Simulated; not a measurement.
Computed results, one entry a study.

## I(V) of Cu(111) / 3.5 Å vacuum / Zn(0001)

The cell holds 22 atoms: 12 Cu and 10 Zn. Cell: a = 2.556 Å, b = 2.556 Å, c = 64.651 Å, α = 90.0°, β = 90.0°, γ = 120.0°. It derives from Cu and Zn. Regions: left lead, 12 atoms (12 Cu); right lead, 10 atoms (10 Zn). Vacuum lies along c.

- method: plane-wave DFT, PBEsol, PAW files; density and current solved under bias between two reservoirs (Landauer), atoms on ideal sites; PAW set soft_1 (and 1 further level or step)
- program: unnamed code
- settings of one run: cutoff 420 eV, 9×9×1 k-mesh, Fermi-Dirac occupations, smearing width 0.1 eV, left face Cu(111), right face Zn(0001), gap 3.5 A, plane to plane, PAW set soft 1
- cost: 1 run, 13 min in all on 4 threads of Arm Neoverse V1, shared host (the runs of this entry)
- notes: The program’s warnings: xc potential rough in thin density. On every other k-point the current differs by up to 7.3 % (at 0.3 V), a sign, though no proof, that the mesh serves.
- conductance at 0 V: 3.3e14 S/m²
- current density at -0.6 V: -1.90e14 A/m²
- current density at -0.3 V: -9.51e13 A/m²
- current density at 0.3 V: 9.90e13 A/m²
- current density at 0.6 V: 2.01e14 A/m²
- voltage drop at 0.6 V: 0.421 V

The junction passes 2.0e14 A/m² at 0.6 V and has a conductance of 3.3e14 S/m² at 0 V. With 0.24 G0 per surface cell the junction lies between tunnelling and contact.

[Hosts, paths, dates, database ids (printed as entryN), source tags and the programs' standing remarks are cut or masked in the printed files.]
